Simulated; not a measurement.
# Ag(100) / 5 layers MgO / Fe(100): current against voltage, part 3 of 3

How does Ag(100) / 5 layers MgO / Fe(100) conduct as the bias rises, and where does the voltage fall?

unnamed code; plane-wave DFT, PBE+D3(BJ), PAW files, collinear spin; relaxation of a short slab with its lowest layers held; PAW set soft_1 (the session's first sound run).

So far. Step 2 (Relaxing the junction's middle): The largest force component on a free atom ends at 0.022 eV/Å, under the tolerance of 0.03, after 13 steps.

## 3. Current against voltage (continued)

Level of this step: plane-wave DFT, PBE, PAW files, collinear spin; density and current solved under bias between two reservoirs (Landauer), middle relaxed in a short slab, bulk layers laid on; PAW set soft_1.

Table of Hartree potential energy less that at 0 V, planar mean by z:

| z (Å) | 0.5 V (eV) | -0.5 V (eV) | 1 V (eV) | -1 V (eV) |
| --- | --- | --- | --- | --- |
| 0.0 | -0.0151 | 0.0167 | -0.0288 | 0.0312 |
| 2.5 | 0.102 | -0.0999 | 0.205 | -0.203 |
| 5.0 | 0.212 | -0.211 | 0.424 | -0.423 |
| 7.5 | 0.237 | -0.236 | 0.473 | -0.471 |
| 10.0 | 0.237 | -0.238 | 0.474 | -0.475 |
| 12.5 | 0.237 | -0.239 | 0.475 | -0.477 |
| 15.0 | 0.238 | -0.238 | 0.475 | -0.475 |
| 17.5 | 0.236 | -0.234 | 0.473 | -0.469 |
| 20.0 | 0.237 | -0.235 | 0.473 | -0.470 |
| 22.5 | 0.238 | -0.238 | 0.476 | -0.475 |
| 25.0 | 0.238 | -0.238 | 0.475 | -0.475 |
| 27.5 | 0.237 | -0.238 | 0.474 | -0.475 |
| 30.0 | 0.235 | -0.235 | 0.470 | -0.470 |
| 32.5 | 0.230 | -0.230 | 0.460 | -0.459 |
| 35.0 | 0.146 | -0.147 | 0.292 | -0.294 |
| 37.5 | 0.0263 | -0.0270 | 0.0519 | -0.0540 |
| 40.0 | -0.0963 | 0.0956 | -0.193 | 0.191 |
| 42.5 | -0.208 | 0.208 | -0.417 | 0.415 |
| 45.0 | -0.264 | 0.264 | -0.528 | 0.528 |
| 47.5 | -0.262 | 0.262 | -0.525 | 0.524 |
| 50.0 | -0.262 | 0.262 | -0.525 | 0.524 |
| 52.5 | -0.262 | 0.262 | -0.525 | 0.524 |
| 55.0 | -0.262 | 0.261 | -0.525 | 0.522 |
| 57.5 | -0.262 | 0.262 | -0.524 | 0.524 |
| 60.0 | -0.262 | 0.262 | -0.525 | 0.524 |
| 62.5 | -0.262 | 0.262 | -0.525 | 0.524 |
| 65.0 | -0.262 | 0.262 | -0.525 | 0.524 |
| 67.5 | -0.252 | 0.252 | -0.503 | 0.504 |
| 70.0 | -0.147 | 0.148 | -0.293 | 0.297 |
| 72.5 | -0.0304 | 0.0318 | -0.0593 | 0.0618 |

Spin density in the ca plane at fractional y = 0.000, with atoms of Ag and O and Mg and Fe within 0.2 Å of it.

Ten even steps from '0' (-0.39 × 1e-4 e/Å³) to '9' (4.63 × 1e-4 e/Å³), each cell a mean:
```
11111000000111110000001111100000011111100015
00000000000000000000000000000000000001000011
00000000000000000000000000000000000000001111
00000000000000000000000000000000000000001111
00000000000000000000000000000000000000001111
00000000000000000000000000000000000000000111
11111000000111110000001111100000011111100002
00000000000000000000010000001011100000100159
```
Columns run along c (16.0 Å, from fractional 0.34 to 0.56 of the cell), rows up along a (2.9 Å). Atoms in or near the plane, at fractional coordinates: Ag at (0.38, 0.00), Ag at (0.43, 0.00), O at (0.47, 0.00), Mg at (0.50, 0.00), O at (0.53, 0.00), Mg at (0.56, 0.00).

Electrostatic potential energy in the ca plane at fractional y = 0.000, with atoms of Ag and O and Mg and Fe within 0.2 Å of it. With pseudopotentials it is smooth inside the atoms' cores, unlike the true potential.

Ten even steps from '0' (-50 eV) to '9' (15 eV), each cell a mean:
```
20059953379710169843488410269962014899510159
74589987799864689986899743589985347999853589
98999999999998999999999988999999889999988899
99999999999999999999999999999999999999999999
99999999999999999999999999999999999999999999
87789998999987799998999866799997668999976799
41269974589831279964588521379973125999631369
10048942369600059842378300169961003899510149
```
Columns run along c (16.0 Å, from fractional 0.49 to 0.71 of the cell; values clipped at the 3rd and 97th percentile), rows up along a (2.9 Å). Atoms in or near the plane, at fractional coordinates: Mg at (0.50, 0.00), O at (0.53, 0.00), Mg at (0.56, 0.00), O at (0.59, 0.00), Fe at (0.62, 0.00), Fe at (0.65, 0.00), Fe at (0.69, 0.00).

ELF in the ca plane at fractional y = 0.000, with atoms of Ag and O and Mg and Fe within 0.2 Å of it. It is the smooth field of the valence electrons, not physical close to the nuclei.

Ten even steps from '0' (0.04) to '9' (0.88), each cell a mean:
```
32211786795032312886881268522225863132268621
01100589973012101689861133223312331243123213
00000245531000000255521111234331112343211123
00000001100000000001101223443333233333333333
00000023310000000123211122333332223333322233
00000378862000000478741122124321211343212123
23201798884023202798871255313313652232246422
31221884695121212874681389622226983121279721
```
Columns run along c (16.0 Å, from fractional 0.49 to 0.71 of the cell), rows up along a (2.9 Å). Atoms in or near the plane, at fractional coordinates: Mg at (0.50, 0.00), O at (0.53, 0.00), Mg at (0.56, 0.00), O at (0.59, 0.00), Fe at (0.62, 0.00), Fe at (0.65, 0.00), Fe at (0.69, 0.00).

The biased cycles converged, and the potential of a lead differs from one period to the next by at most 68 meV, more than the few hundredths of an eV wanted.

By hand: at 1 V the transmission averages 1.4e-4 per spin between −V/2 and V/2, so I ≈ G0 T V = 7.748×10⁻⁵ S × 1.4e-4 × 1 V = 1.1e-8 A, against 1.1e-8 A from the program's sum.

## 4. Slope of the curve

This step: plane-wave DFT, PBE, PAW files, collinear spin; density and current solved under bias between two reservoirs (Landauer), differences of the sweep; PAW set soft_1.

dI/dV by differences against bias:

| bias (V) | dI/dV by differences (G0 a cell) |
| --- | --- |
| -0.750 | 9.9e-5 |
| -0.250 | 1.1e-4 |
| 0.250 | 1.3e-4 |
| 0.750 | 1.6e-4 |

Rectification, by row:

| \|V\| (V) | I(+V) / \|I(-V)\| |
| --- | --- |
| 0.5 | 1.232 |
| 1 | 1.411 |

## 5. What came out

```json
{"conductance at 0 V": "1.1e11 S/m²", "current density at -1 V": "-9.53e10 A/m²", "current density at -0.5 V": "-4.95e10 A/m²", "current density at 0.5 V": "6.09e10 A/m²", "current density at 1 V": "1.34e11 A/m²", "voltage drop at 1 V": "0.999 V"}
```

In words: The junction passes 1.3e11 A/m² at 1 V and has a conductance of 1.1e11 S/m² at 0 V. With 1.2e-4 G0 per surface cell the junction is in the tunnelling regime. 99.9 % of the bias falls between the cuts in the two leads at 1 V, the rest at the reservoirs. From 0.5 to 1 V in size, I/V changes by a factor of 1.1 on the positive branch (near linear) and 0.96 on the negative one (near linear). At ±1 V the current is 1.4 times larger when the lower lead has the higher Fermi level, and the half mesh gives the same sense (1.4). The leads' potential fails to repeat by up to 68 meV, more than the few hundredths of an eV wanted. On every other k-point the current differs by up to 2.4 % (at -1 V), a sign, though no proof, that the mesh serves. A semilocal functional makes the barrier's gap too small, which is expected to leave the current too high. One magnetic start was tried, and the two spins conduct in parallel without mixing. The MgO is strained by -3.0 % in plane. Fe(100) is stretched by 0.80 % in plane to fit Ag(100), at its own atomic volume.

Measured cost of this study's runs, whether or not they are used above (cutoff 420 eV), all on 4 threads of Arm Neoverse V1, shared host:

| run | level | formula | atoms | k-mesh | wall time |
| --- | --- | --- | --- | --- | --- |
| relaxation of atoms | PBE+D3(BJ), spin-polarised | Mg5Fe4Ag4O5 | 18 | 9×9×1 | 11 min |
| SCF and current under bias | PBE, spin-polarised | Mg5Fe16Ag13O5 | 39 | 7×7×1 | 2.2 h |

[Logs are printed without paths, hosts, clocks, repeated set-up lines and the standing remarks that a program may print on its own settings, such as how far it seeks lower states.]

[Hosts, paths, dates, database ids (printed as entryN), source tags and the programs' standing remarks are cut or masked in the printed files.]
